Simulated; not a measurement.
# Structural relaxation of random alloy of the zinc-blende GaP-GaAs line, x = 0.25 (64 atoms)

How does random alloy of the zinc-blende GaP-GaAs line, x = 0.25 (64 atoms) relax, and what do bonds, charges and levels look like afterwards?

Main program and level: unnamed code; Kohn-Sham DFT, PBE, PAW (set soft_2), plane waves.

## (1) Starting point

The cell holds 64 atoms: 32 Ga, 24 P and 8 As. Its edges and angles: a = 11.140 Å, b = 11.140 Å, c = 11.140 Å, α = 90.0°, β = 90.0°, γ = 90.0°. It derives from GaP (zinc-blende GaP-GaAs) and GaAs, repeated 2×2×2. Zinc-blende GaP-GaAs: 64 atoms, 8 of 32 P sites given to As at random, cell and internal coordinates interpolated linearly between the end members (Vegard's rule); not relaxed, displaced by a Gaussian of 0.02 Å. Lattice constants are starting values near those of PBE.

Before any run, some limits are plain. The host structure and its lattice constant were typed by rule, without a check against the phase diagram. Only the Γ point is sampled in the main run, in a cell whose shortest periodic width is 11 Å.

## (2) Single point at the start

The forces at the start show how far the geometry lies from a minimum of this functional.

Contents of input.yaml:

```yaml
crystal:
  lattice:
    - [11.14, 0.0, 0.0]
    - [0.0, 11.14, 0.0]
    - [0.0, 0.0, 11.14]
  atoms:
    - { symbol: Ga, position: [0.00292, 0.9989, 0.99905] }
    - { symbol: P, position: [0.12307, 0.12655, 0.12087] }
    - { symbol: Ga, position: [0.00313, 0.24863, 0.25057] }
    - { symbol: P, position: [0.12455, 0.37762, 0.3713] }
    - { symbol: Ga, position: [0.24942, 0.99931, 0.25204] }
    - { symbol: P, position: [0.37303, 0.12469, 0.37342] }
    - { symbol: Ga, position: [0.25008, 0.25105, 0.99802] }
    - { symbol: P, position: [0.37706, 0.37662, 0.1259] }
    - { symbol: Ga, position: [0.00162, 0.99877, 0.49978] }
    - { symbol: As, position: [0.12332, 0.12452, 0.62595] }
    - { symbol: Ga, position: [0.99876, 0.24929, 0.74877] }
    - { symbol: P, position: [0.12348, 0.37379, 0.87498] }
    - { symbol: Ga, position: [0.24799, 0.00042, 0.75298] }
    - { symbol: P, position: [0.37633, 0.12466, 0.87341] }
    - { symbol: Ga, position: [0.24866, 0.25304, 0.50009] }
    - { symbol: P, position: [0.37386, 0.37534, 0.62877] }
    - { symbol: Ga, position: [0.00022, 0.50111, 0.00054] }
    - { symbol: P, position: [0.12437, 0.62295, 0.12437] }
    - { symbol: Ga, position: [0.99962, 0.75105, 0.25151] }
    - { symbol: As, position: [0.12667, 0.87551, 0.37659] }
    - { symbol: Ga, position: [0.24865, 0.50225, 0.25092] }
    - { symbol: P, position: [0.37446, 0.62588, 0.37486] }
    - { symbol: Ga, position: [0.25203, 0.75273, 0.00392] }
    - { symbol: P, position: [0.37249, 0.87241, 0.12409] }
    - { symbol: Ga, position: [0.00029, 0.50157, 0.50057] }
    - { symbol: As, position: [0.12137, 0.62445, 0.62649] }
    - { symbol: Ga, position: [0.00041, 0.75137, 0.7496] }
    - { symbol: As, position: [0.12464, 0.87533, 0.87574] }
    - { symbol: Ga, position: [0.25036, 0.50021, 0.7488] }
    - { symbol: P, position: [0.37568, 0.62522, 0.87703] }
    - { symbol: Ga, position: [0.25215, 0.75033, 0.49933] }
    - { symbol: As, position: [0.37385, 0.87576, 0.62514] }
    - { symbol: Ga, position: [0.49938, 8.0e-05, 0.99889] }
    - { symbol: P, position: [0.62625, 0.1242, 0.1272] }
    - { symbol: Ga, position: [0.50072, 0.25107, 0.24803] }
    - { symbol: P, position: [0.6253, 0.37633, 0.37329] }
    - { symbol: Ga, position: [0.74952, 6.0e-05, 0.24753] }
    - { symbol: P, position: [0.87557, 0.12652, 0.37346] }
    - { symbol: Ga, position: [0.75063, 0.24764, 0.99993] }
    - { symbol: P, position: [0.8721, 0.37701, 0.12573] }
    - { symbol: Ga, position: [0.49996, 0.99861, 0.50229] }
    - { symbol: P, position: [0.62853, 0.12166, 0.62722] }
    - { symbol: Ga, position: [0.50292, 0.25061, 0.74785] }
    - { symbol: P, position: [0.62655, 0.37468, 0.87392] }
    - { symbol: Ga, position: [0.74779, 0.00099, 0.75142] }
    - { symbol: P, position: [0.87388, 0.12593, 0.87295] }
    - { symbol: Ga, position: [0.75144, 0.25008, 0.49967] }
    - { symbol: P, position: [0.87482, 0.37656, 0.62635] }
    - { symbol: Ga, position: [0.50095, 0.50025, 0.00014] }
    - { symbol: P, position: [0.62611, 0.62542, 0.12623] }
    - { symbol: Ga, position: [0.49944, 0.74563, 0.25187] }
    - { symbol: P, position: [0.62893, 0.87579, 0.37482] }
    - { symbol: Ga, position: [0.74976, 0.49979, 0.25003] }
    - { symbol: As, position: [0.87299, 0.62407, 0.37321] }
    - { symbol: Ga, position: [0.75045, 0.74947, 0.00089] }
    - { symbol: P, position: [0.87469, 0.87677, 0.12538] }
    - { symbol: Ga, position: [0.50393, 0.4966, 0.49884] }
    - { symbol: As, position: [0.62662, 0.62954, 0.62455] }
    - { symbol: Ga, position: [0.50008, 0.74959, 0.75239] }
    - { symbol: As, position: [0.62448, 0.87622, 0.87443] }
    - { symbol: Ga, position: [0.74772, 0.50056, 0.7509] }
    - { symbol: P, position: [0.87732, 0.6248, 0.87389] }
    - { symbol: Ga, position: [0.75101, 0.75043, 0.5005] }
    - { symbol: P, position: [0.87487, 0.87708, 0.62566] }
kpoints:
  mp_grid: { grid: [1, 1, 1] }
hamiltonian:
  xc: pbe
scf:
  occupations: { method: fermi_dirac, width: 0.025 }
output:
  forces: true
```

The run is started by

```console
dft run input.yaml --threads 4 --pin off --max-ram 8192MiB --backend cpu --events-out ev --progress --plain --runs-dir out
```

Numbers of over 12 decimals in the logs are rounded to 6 here.

Log:

```text
Engine: dft, aarch64-unknown-linux-gnu
Pseudopotentials: kind: paw
Pseudopotential: Ga, paw, valence charge 13, recommended cutoff 420 eV (normal), Ga.paw
Pseudopotential: P, paw, valence charge 5, recommended cutoff 420 eV (normal), P.paw
Pseudopotential: As, paw, valence charge 15, recommended cutoff 420 eV (normal), As.paw
[... 5 lines on functional and potentials left out ...]
Crystal: 64 atoms, lattice volume = 1382.470 Å³
Basis set: ecut = 420 eV, 27081 PW (Γ), exchange–correlation on 150×150×150 points (8 copies of the dense FFT grid, shifted against one another)
Bands: 392, of which v1, the nominal top of the filled ones, is band 328 counted from 1 (327 counted from 0)
Symmetry: 1 space group operations
Space group: P1 (ITA 1), of the structure as read, at distance tolerance 1.1e-4 Å
k-points: 1
[... 7 lines on functional and potentials left out ...]
Initial density: superposition of atomic densities (neutral atoms: chi_scale 0, normalization atom), corrected by the library's trained network
Initial wavefunctions: pseudopotential atomic-orbital guess
Functional: x = pbe(κ = 0.804, μ = 0.219515), c = pbe(β = 0.066725)
SCF iter   1: F=—  HF=-178061.889673 eV  |F-HF|=—  |Δ(HF+E_count)|=         —  Δρ=1.72e-3  dr2=2.99e-2  ethr=1.77e-3  ⟨swp⟩=7.0  Hψ=1473  notcnv=0  defer=20
preconditioner: auto → Resta (q_TF=auto, 2.410 Å⁻¹)  ε∞=4.0  [insulator: Δε(μ)=1.152 eV  Ē_g=13.813 eV  σ=0.025 eV  W_gap=1.00  n_scr=340 (ndim 8)  ℏωp=24.0 eV  f_vac=0.033  D(μ)=0.00/eV (n_scr^D=0)  ε∞_Penn≈4.0]
SCF iter   2: F=—  HF=-178061.830700 eV  |F-HF|=—  |Δ(HF+E_count)|=   5.90e-2  Δρ=6.92e-4  dr2=7.96e-3  ethr=4.55e-6  ⟨swp⟩=3.0  Hψ=851  notcnv=0  defer=49
SCF iter   3: F=—  HF=-178061.830966 eV  |F-HF|=—  |Δ(HF+E_count)|=   2.66e-4  Δρ=4.56e-4  dr2=1.50e-3  ethr=1.21e-6  ⟨swp⟩=2.0  Hψ=667  notcnv=0  defer=37
automatic band count: iteration 3 solves 380 bands in place of 392: the levels show a gap, and the empty bands left out lie too high to hold charge; the band table lists the bands solved (type scf.n_extra_bands for more)
SCF iter   4: F=—  HF=-178061.829928 eV  |F-HF|=—  |Δ(HF+E_count)|=   1.04e-3  Δρ=1.43e-4  dr2=2.19e-4  ethr=2.28e-7  ⟨swp⟩=2.0  Hψ=627  notcnv=0  defer=37
SCF iter   5: F=—  HF=-178061.829964 eV  |F-HF|=—  |Δ(HF+E_count)|=   3.60e-5  Δρ=3.67e-5  dr2=2.01e-5  ethr=3.34e-8  ⟨swp⟩=2.0  Hψ=667  notcnv=0  defer=37
SCF iter   6: F=—  HF=-178061.829207 eV  |F-HF|=—  |Δ(HF+E_count)|=   7.56e-4  Δρ=2.12e-5  dr2=4.94e-6  ethr=3.06e-9  ⟨swp⟩=3.0  Hψ=670  notcnv=0  defer=37
SCF iter   7: F=—  HF=-178061.829208 eV  |F-HF|=—  |Δ(HF+E_count)|=   3.56e-7  Δρ=8.79e-6  dr2=7.69e-7  ethr=7.53e-10  ⟨swp⟩=2.0  Hψ=667  notcnv=0  defer=37
SCF iter   8: F=—  HF=-178061.829208 eV  |F-HF|=—  |Δ(HF+E_count)|=   8.14e-7  Δρ=1.62e-6  dr2=1.04e-7  ethr=1.17e-10  ⟨swp⟩=2.0  Hψ=667  notcnv=0  defer=37
SCF iter   9: F=-178061.829208 eV  HF=-178061.829208 eV  |F-HF|=5.41e-9  |Δ(HF+E_count)|=   1.80e-8  Δρ=7.32e-7  dr2=7.38e-9  ethr=1.52e-11  ⟨swp⟩=4.0  Hψ=1352  notcnv=0
SCF 1 converged in 9 iterations: F = -178061.829208 eV  dr2 = 7.38e-9
  greatest PAW one-centre occupation: 0.999 electrons in one spin orbital (limit 2), on the As atom at site 27 (counted from 0), in its partial waves of l = 2
SCF converged after 9 iterations
Free energy (F): -178061.829208 eV
Harris-Foulkes:  -178061.829208 eV  (|F-HF|=5.41e-9)
Internal energy: -178061.829208 eV  (E = F + TS)
E sigma→0 (E₀):  -178061.829208 eV
Fermi energy:    7.575326 eV
--- Per-component energies (eV) ---
  E_band       = -4172.667735
  E_kinetic    = 6206.484392
  E_local      = -90549.037604  (includes V_loc(G=0)·N_el)
  E_nonlocal   = 9055.786033
  E_hartree    = 43291.049991
  E_xc         = -4307.647363
  E_vxc        = -3932.578788  (∫ρ·V_xc dr)
  E_paw        = -92019.056667  (= ΣΔE_a)
  E_vpaw       = -11535.425418  (= ΣTr[D̂ρ^β])
  E_aug_tail   = -0.003404  (compensation charges beyond the density's cutoff)
  E_ewald      = -49739.404586
  E_smearing   = -0.000000  (= −TS)
  E_closure    = 0.000000  (closes the sum)
  Σ components = -178061.829208   (vs F -178061.829208, Δ=0.00e0)
--- Forces (eV/Å), atoms counted from 1 ---
  atom   1  Ga    -0.91499705     0.61790911     0.38853375
  atom   2  P      0.39798941    -0.16127807     0.39034417
  atom   3  Ga    -0.38759191     0.23112487    -0.28412740
  atom   4  P      0.06745140    -0.13570135     0.46441330
  atom   5  Ga     0.30170620     0.53370098    -0.84045659
  atom   6  P      0.34181584     0.22260967     0.23850075
  atom   7  Ga     0.15735034     0.02425049     0.07538128
  atom   8  P     -0.28685084    -0.04446366    -0.13395938
  atom   9  Ga    -1.02965704     0.21961651     0.02870338
  atom  10  As     0.23793024     0.16616640    -0.15638210
  atom  11  Ga    -0.41582231     0.51082406     0.45464647
  atom  12  P      0.10484122     0.17802366    -0.07421796
  atom  13  Ga     0.55562090     0.42824284     0.07301636
  atom  14  P     -0.02015473     0.21091084     0.11336553
[...]
atom  63  Ga     0.23565380     0.92674014    -0.14940885
  atom  64  P     -0.02070117    -0.08453270    -0.01268096
  max |Σ_I F_I| component: 2.14e-6 eV/Å
```

Elapsed: 15 s, on 4 threads of Arm Neoverse V1, shared host; peak memory 1.8 GiB; 58 s of CPU time.

The run gave:

```
free energy            : -178061.8292 eV
free energy per atom   : -2782.2161 eV/atom
SCF cycles             : 9
r.m.s. force component : 0.3405 eV/Å
longest force          : 1.17 eV/Å
Fermi energy           : 7.575 eV
```

The r.m.s. force component of 0.34 eV/Å sets the starting point.

Length of the force by element:

| element | coordination | atoms | mean length of the force (eV/Å) | spread | least | most |
| --- | --- | --- | --- | --- | --- | --- |
| As | all | 8 | 0.445 | 0.138 | 0.330 | 0.72 |
| Ga | all | 32 | 0.636 | 0.306 | 0.0804 | 1.17 |
| P | all | 24 | 0.394 | 0.190 | 0.0879 | 0.861 |

## (3) Cell and atoms relaxed

Cell and atoms are freed together, to release stress as well as forces.

Edit input.yaml of step 2 so:

```diff
@@ -15 +15,5 @@
   forces: true
+relax:
+  f_tol: 0.04
+  max_steps: 150
+  cell: {}
```

Log:

```text
[...]
Crystal: 64 atoms, lattice volume = 1382.470 Å³
Basis set: ecut = 420 eV, 27081 PW (Γ), exchange–correlation on 150×150×150 points (8 copies of the dense FFT grid, shifted against one another)
Bands: 394, of which v1, the nominal top of the filled ones, is band 328 counted from 1 (327 counted from 0)
Symmetry: 1 space group operations
[...]
k-points: 1
[...]
SCF iter   1: F=—  HF=-178061.889343 eV  |F-HF|=—  |Δ(HF+E_count)|=         —  Δρ=1.72e-3  dr2=3.00e-2  ethr=1.77e-3  ⟨swp⟩=7.0  Hψ=1587  notcnv=0
[...]
SCF iter   9: F=-178061.829208 eV  HF=-178061.829208 eV  |F-HF|=6.02e-9  |Δ(HF+E_count)|=   1.65e-8  Δρ=7.23e-7  dr2=7.24e-9  ethr=1.52e-11  ⟨swp⟩=4.0  Hψ=1366  notcnv=0
SCF 1 converged in 9 iterations: F = -178061.829208 eV  dr2 = 7.24e-9
[...]
relax step   1: F+E_penalty+E_count = -178061.82920845 eV  Δ(F+E_penalty+E_count) = +0.000e0 eV  max|allowed force component| = 1.030e0 eV/Å  Δτ_max = 0.0000 Å  P = +0.275 GPa  Ω = 1382.470 Å³  (9 SCF iters, dr2 threshold 1.00e-7 eV, accepted)
[...]
relax step   2: F+E_penalty+E_count = -178062.69599170 eV  Δ(F+E_penalty+E_count) = -8.668e-1 eV  max|allowed force component| = 2.677e-1 eV/Å  Δτ_max = 0.1027 Å  P = -0.030 GPa  Ω = 1384.347 Å³  energy of the carried Pulay correction = -4.092e-4 eV  (7 SCF iters, dr2 threshold 6.40e-6 eV, accepted)
[...]
relax step   3: F+E_penalty+E_count = -178062.74866621 eV  Δ(F+E_penalty+E_count) = -5.267e-2 eV  max|allowed force component| = 3.556e-2 eV/Å  Δτ_max = 0.0403 Å  P = +0.030 GPa  Ω = 1383.095 Å³  energy of the carried Pulay correction = -1.364e-4 eV  (5 SCF iters, dr2 threshold 4.48e-6 eV, accepted)
[...]
relax step   4: F+E_penalty+E_count = -178062.75017172 eV  Δ(F+E_penalty+E_count) = -1.506e-3 eV  max|allowed force component| = 2.659e-3 eV/Å  Δτ_max = 0.0056 Å  P = +0.003 GPa  Ω = 1383.589 Å³  energy of the carried Pulay correction = -2.440e-4 eV  (7 SCF iters, dr2 threshold 1.99e-8 eV, accepted)
[...]
relax step   5: F+E_penalty+E_count = -178062.75017172 eV  Δ(F+E_penalty+E_count) = -3.027e-9 eV  max|allowed force component| = 2.660e-3 eV/Å  Δτ_max = 0.0000 Å  P = +0.004 GPa  Ω = 1383.589 Å³  stress off target by 5.57e-3 GPa  SCF on the basis re-selected at this cell (its energy is not comparable with the rows above)  (4 SCF iters)
basis re-selected at this cell: Δ(F+E_penalty+E_count) = -3.027e-9 eV, ΔP = +0.001 GPa vs the last step (what re-selecting the basis moved, of the pressure what is left beyond the Pulay correction that the steps carried, after the strain that the cell walked since its last selection, [...]
SCF converged after 4 iterations
Free energy (F): -178062.750172 eV
[...]
Internal energy: -178062.750172 eV  (E = F + TS)
E sigma→0 (E₀):  -178062.750172 eV
Fermi energy:    7.562060 eV
[...]
--- Forces (eV/Å), atoms counted from 1 ---
  atom   1  Ga    -0.00090740    -0.00062369    -0.00043328
  atom   2  P      0.00048386    -0.00052081     0.00107175
  atom   3  Ga    -0.00120646     0.00095796     0.00034509
  atom   4  P     -0.00090891     0.00173524    -0.00109977
  atom   5  Ga     0.00019425     0.00102652     0.00014619
  atom   6  P     -0.00106498    -0.00077495     0.00106847
  atom   7  Ga     0.00073839     0.00054188     0.00089845
  atom   8  P      0.00138894    -0.00231034     0.00012728
  atom   9  Ga     0.00039389    -0.00109332     0.00016394
  atom  10  As     0.00145209    -0.00256884     0.00060784
  atom  11  Ga     0.00016343    -0.00014615     0.00082397
  atom  12  P      0.00045517     0.00104004    -0.00018099
  atom  13  Ga    -0.00082004     0.00062331    -0.00011430
  atom  14  P     -0.00027655    -0.00008546    -0.00087787
[...]
atom  63  Ga    -0.00019335     0.00035635     0.00040948
  atom  64  P     -0.00025680     0.00107423    -0.00221915
  max |Σ_I F_I| component: 2.39e-6 eV/Å
--- Stress (GPa, compression-positive) ---
        0.003207       0.000878      -0.000969
        0.000878       0.004108      -0.000460
       -0.000969      -0.000460       0.004588
  P = ⅓ Tr σ = 0.0040 GPa (0.040 kbar)
--- Relaxed structure (4 steps of the walk, 4 accepted, 1 SCFs on fresh bases) ---
  F+E_penalty+E_count = -178062.75017172 eV   max|allowed force component| = 2.660e-3 eV/Å   (the final SCF, on the basis selected at the relaxed cell)
  cell:  # Å, volume = 1383.5891 Å³
    - [11.143376, -8.189164350305873e-5, -0.000140927]
    - [-8.189164350305873e-5, 11.143097, -0.0002072]
    - [-0.000140927, -0.0002072, 11.142546]
  atoms:
    - { symbol: Ga, position: [-0.00341102, 1.004482, 1.003721] }
    - { symbol: P, position: [0.125122, 0.127454, 0.125063] }
    - { symbol: Ga, position: [0.000132962, 0.250225, 0.249834] }
    - { symbol: P, position: [0.126116, 0.374039, 0.372831] }
[...]
- { symbol: P, position: [0.872851, 0.877521, 0.625196] }
```

It took 68 s on 4 threads; peak memory 1.8 GiB; 4.4 min of CPU time.

Relaxation path:

| step | energy less that of the first step (eV) | largest force component (eV/Å) | pressure (GPa) | volume (Å³) |
| --- | --- | --- | --- | --- |
| 1 | 0.0000 | 1.0297 | 0.28 | 1382.47 |
| 2 | -0.8668 | 0.2677 | -0.03 | 1384.35 |
| 3 | -0.9195 | 0.0356 | 0.03 | 1383.10 |
| 4 | -0.9210 | 0.0027 | 0.00 | 1383.59 |
| 5* | -0.9210 | 0.0027 | 0.00 | 1383.59 |

Relaxation steps marked * repeat the geometry before them on a plane-wave basis chosen anew for their cell, so energy and pressure can jump there.

| cell as run | before | after | change |
| --- | --- | --- | --- |
| a (Å) | 11.140 | 11.143 | +0.0 % |
| b (Å) | 11.140 | 11.143 | +0.0 % |
| c (Å) | 11.140 | 11.143 | +0.0 % |
| volume (Å³/atom) | 21.60 | 21.62 | +0.1 % |

The atoms that moved most (Å, as changes of fractional coordinates times the final cell):

| atom | dx | dy | dz | length |
| --- | --- | --- | --- | --- |
| Ga41 | 0.047 | 0.069 | -0.069 | 0.108 |
| Ga1 | -0.071 | 0.062 | 0.052 | 0.107 |
| Ga19 | 0.010 | -0.014 | -0.101 | 0.102 |
| Ga25 | -0.005 | -0.100 | -0.010 | 0.101 |
| Ga5 | 0.044 | 0.058 | -0.059 | 0.094 |
| Ga9 | -0.082 | 0.027 | -0.004 | 0.086 |
| Ga29 | 0.032 | -0.050 | 0.061 | 0.085 |
| Ga11 | -0.016 | 0.051 | 0.063 | 0.082 |

The relaxation changed the energy by -14.4 meV/atom, and atoms moved by 0.058 Å r.m.s., 0.11 Å at most.

## (4) Structure statistics after relaxation

Bonds before and after, by the cutoffs listed below:

| pair | bonds before | bonds after | mean before (Å) | mean after (Å) | spread before (Å) | spread after (Å) |
| --- | --- | --- | --- | --- | --- | --- |
| Ga-P | 96 | 96 | 2.413 | 2.397 | 0.028 | 0.007 |
| Ga-As | 32 | 32 | 2.409 | 2.461 | 0.024 | 0.006 |

Density 4.29 g/cm³, 21.62 Å³ an atom.

g(r), total and by pair (bins of 0.2 Å):

| r (Å) | total | Ga-Ga | Ga-P | Ga-As | P-P | P-As | As-As |
| --- | --- | --- | --- | --- | --- | --- | --- |
| 2.30 | 3.19 | 0.00 | 8.50 | 0.00 | 0.00 | 0.00 | 0.00 |
| 2.50 | 2.73 | 0.00 | 3.54 | 11.25 | 0.00 | 0.00 | 0.00 |
| 2.70 | 0.00 | 0.00 | 0.00 | 0.00 | 0.00 | 0.00 | 0.00 |
| 2.90 | 0.00 | 0.00 | 0.00 | 0.00 | 0.00 | 0.00 | 0.00 |
| 3.10 | 0.00 | 0.00 | 0.00 | 0.00 | 0.00 | 0.00 | 0.00 |
| 3.30 | 0.00 | 0.00 | 0.00 | 0.00 | 0.00 | 0.00 | 0.00 |
| 3.50 | 0.00 | 0.00 | 0.00 | 0.00 | 0.00 | 0.00 | 0.00 |
| 3.70 | 0.00 | 0.00 | 0.00 | 0.00 | 0.00 | 0.00 | 0.00 |
| 3.90 | 6.05 | 11.06 | 0.00 | 0.00 | 13.65 | 12.15 | 14.20 |
| 4.10 | 0.61 | 2.24 | 0.00 | 0.00 | 0.00 | 0.35 | 1.06 |
| 4.30 | 0.00 | 0.00 | 0.00 | 0.00 | 0.00 | 0.00 | 0.00 |
| 4.50 | 1.78 | 0.00 | 3.88 | 2.58 | 0.00 | 0.00 | 0.00 |
| 4.70 | 3.06 | 0.00 | 5.79 | 7.08 | 0.00 | 0.00 | 0.00 |
| 4.90 | 0.00 | 0.00 | 0.00 | 0.00 | 0.00 | 0.00 | 0.00 |
| 5.10 | 0.00 | 0.00 | 0.00 | 0.00 | 0.00 | 0.00 | 0.00 |
| 5.30 | 0.00 | 0.00 | 0.00 | 0.00 | 0.00 | 0.00 | 0.00 |
| 5.50 | 1.22 | 2.21 | 0.00 | 0.00 | 2.67 | 2.60 | 3.34 |
| 5.70 | 0.44 | 1.11 | 0.00 | 0.00 | 0.79 | 0.36 | 1.08 |
| 5.90 | 0.12 | 0.00 | 0.30 | 0.06 | 0.00 | 0.00 | 0.00 |
| 6.10 | 2.67 | 0.00 | 5.28 | 5.51 | 0.00 | 0.00 | 0.00 |
| 6.30 | 0.01 | 0.00 | 0.02 | 0.00 | 0.00 | 0.00 | 0.00 |
| 6.50 | 0.00 | 0.00 | 0.00 | 0.00 | 0.00 | 0.00 | 0.00 |
| 6.70 | 1.41 | 3.26 | 0.00 | 0.00 | 2.58 | 2.25 | 1.12 |
| 6.90 | 3.02 | 5.60 | 0.00 | 0.00 | 5.98 | 7.58 | 4.75 |
| 7.10 | 0.55 | 0.00 | 1.11 | 1.00 | 0.00 | 0.00 | 0.00 |
| 7.30 | 2.08 | 0.00 | 4.14 | 4.25 | 0.00 | 0.00 | 0.00 |
| 7.50 | 0.00 | 0.00 | 0.00 | 0.00 | 0.00 | 0.00 | 0.00 |
| 7.70 | 0.07 | 0.23 | 0.00 | 0.00 | 0.06 | 0.00 | 0.00 |

Bonds by pair of elements; cutoffs follow the first minimum of g(r), held within bounds set by covalent radii, and pairs that aren't listed don't count as bonded:

| pair A-B | cutoff (Å) | bonds | mean length (Å) | spread (Å) | shortest (Å) | B about A | A about B |
| --- | --- | --- | --- | --- | --- | --- | --- |
| Ga-P | 2.83 | 96 | 2.40 | 0.007 | 2.38 | 3 | 4 |
| Ga-As | 2.88 | 32 | 2.46 | 0.006 | 2.45 | 1 | 4 |

How many atoms have how many bonded neighbours:

| element | mean | 4 |
| --- | --- | --- |
| As | 4 | 8 |
| Ga | 4 | 32 |
| P | 4 | 24 |

Bond angles (no mean is given where the spread exceeds 20°):

| angle | count | mean (°) | spread (°) |
| --- | --- | --- | --- |
| Ga-P-Ga | 144 | 110 | 1 |
| P-Ga-P | 110 | 110 | 1 |
| As-Ga-P | 68 | 109 | 1 |
| Ga-As-Ga | 48 | 110 | 1 |
| As-Ga-As | 14 | 108 | 0.7 |

Rings of the network by King's shortest-path rule, up to 12 atoms, one path for each pair of neighbours; H, halogens, alkali and alkaline-earth atoms are left out, and the last column divides by all other atoms, bonded or not:

| ring size (atoms) | rings | per network atom |
| --- | --- | --- |
| 6 | 128 | 2 |

Counting bonds as in the table, all As atoms have 4, all Ga atoms have 4 and all P atoms have 4 bonded neighbours. The Ga-P-Ga angle averages 110° with a spread of 1.0°. All rings counted have 6 atoms.

(Part 1 of 3 ends here.)

[Logs are printed without paths, hosts, clocks, repeated set-up lines and the standing remarks that a program may print on its own settings, such as how far it seeks lower states.]

[Hosts, paths, dates, database ids (printed as entryN), source tags and the programs' standing remarks are cut or masked in the printed files.]
